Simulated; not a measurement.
# Calculated records

```json
{"subject": "Bands by layer and vacuum level of the (100) face of fcc Cu (5-atom slab)", "lattice_ang": [[2.5562, 0.0, 0.0], [0.0, 2.5562, 0.0], [0.0, 0.0, 21.23]], "atoms": [["Cu", 0.0, 0.0, 0.662], ["Cu", 0.5, 0.5, 0.5826], ["Cu", 0.0, 0.0, 0.5], ["Cu", 0.5, 0.5, 0.4174], ["Cu", 0.0, 0.0, 0.338]], "method": "DFT, PBEsol, plane-wave PAW, scalar-relativistic; PAW set soft_1", "program": "unnamed code", "settings_of_one_run": "cutoff 420 eV, 14×14×1 k-mesh, Fermi-Dirac occupations, smearing width 0.05 eV, photon energies (21.2, 100, 1486.7, 2984.3, 5950) eV, gaussian fwhm 0.2 eV, lorentzian fwhm at zero 0.2 eV, lorentzian slope 0.03 eV per eV, sample temperature 77 K, light linear, analyser angle 54.7 deg from the beam (unpolarised) or the polarisation (linear), emission gaussian fwhm 0.3 eV, DOS method Gaussian, spectral half width 0.15 eV, supercell matrix ([1, 0, 0], [0, 1, 0], [0, 0, 1]), primitive lattice ([2.556191, 0.0, 0.0], [0.0, 2.556191, 0.0], [0.0, 0.0, 21.23]) Å, paw, PAW set soft 1", "cost": "2 runs, 25 s in all on 4 threads of Arm Neoverse V2, shared host (the runs of this entry)", "notes": "The program’s warnings: xc potential rough in thin density. Papers on this face give 4.65 to 4.73 eV, so a single measurement carries that much doubt.", "results": {"work_function": "4.53 eV", "states_held_at_the_top": "-0.15 eV at X (49 % on each face); -0.17 eV at X (49 % on each face); -1.15 eV at M (50 % on each face); -1.15 eV at M (50 % on each face)", "cu_3d_centre_of_the_filled_part_above_minus_10_ev_from_the_plotted_curve_layer_1": "-2.49 eV", "cu_3d_centre_of_the_filled_part_above_minus_10_ev_from_the_plotted_curve_layer_3": "-2.95 eV"}}
```

[Logs are printed without paths, hosts, clocks, repeated set-up lines and the standing remarks that a program may print on its own settings, such as how far it seeks lower states.]

[Hosts, paths, dates, database ids (printed as entryN), source tags and the programs' standing remarks are cut or masked in the printed files.]

[Maps of the electrostatic potential energy from the program leave out the sawtooth potential of an applied field or a dipole correction, so their vacuum need not be flat; work functions include it.]
